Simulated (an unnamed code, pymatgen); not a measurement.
# What cell gives these lines?

Radiation: neutrons of λ = 2.0775 Å. One phase. It contains Ag, Cl and Mg. Its calculated density is 3.52 g/cm³.

Simulated with pymatgen: kinematic powder neutron diffraction, constant wavelength, bound coherent scattering lengths of natural elements, Lorentz factor 1/(sin² θ cos θ), nuclear scattering alone; no thermal factor. Listed are lines of intensity 1 or more between 10° and 90°.

| 2θ (°) | I |
| --- | --- |
| 24.860 | 16.5 |
| 43.779 | 81.3 |
| 50.997 | 87.9 |
| 57.541 | 14.7 |
| 75.006 | 100.0 |
| 80.441 | 11.8 |

Q: What are the crystal system, the lattice parameters and the possible space groups?

Take 1/d² = (2 sin θ/λ)² for each line. The values are whole multiples N of one number, 0.042938 Å⁻², so the metric is cubic with N = h² + k² + l².

```
2θ (°)  1/d² (Å⁻²)  N       hkl  a = d√N (Å)
24.860     0.04294  1       100       4.8259
43.779     0.12882  3       111       4.8259
50.997     0.17175  4       200       4.8259
57.541     0.21469  5       210       4.8259
75.006     0.34350  8       220       4.8259
80.441     0.38644  9  221, 300       4.8259
```

Cell: a = 4.8259 Å; volume 112.4 Å³.

In the true structure no condition holds for general hkl: the lattice is primitive. The space group sets no further condition on zones or rows. Absences alone leave P23, Pm-3, P432, P-43m and Pm-3m; intensities must choose among them.

The cell's mass is ρV/1.6605 = 239 u, which 1 × MgAgCl3 (238.53 u each) matches.

The pattern was computed from this structure, MgAgCl3, Pm-3m (no. 221):

| site | atom | x | y | z |
| --- | --- | --- | --- | --- |
| 1a | Ag | 0 | 0 | 0 |
| 3c | Cl | 1/2 | 1/2 | 0 |
| 1b | Mg | 1/2 | 1/2 | 1/2 |

A made-up structure: cell and coordinates come from a PBEsol relaxation of a made-up starting structure.

What the underlying runs cost (MgAgCl3), all on 4 threads of Intel Xeon Platinum 8559C (Emerald Rapids), shared host:

| program | run | level | atoms | k-mesh | cutoff | wall time |
| --- | --- | --- | --- | --- | --- | --- |
| pymatgen | neutron powder pattern | – | – | – | – | 1.1 s |
| unnamed code | cell relaxation | PBEsol | 5 | 6×6×6 | 420 eV | 3.7 s |

[Logs are printed without paths, hosts, clocks, repeated set-up lines and the standing remarks that a program may print on its own settings, such as how far it seeks lower states.]

[A formula made up here can match a known compound.]
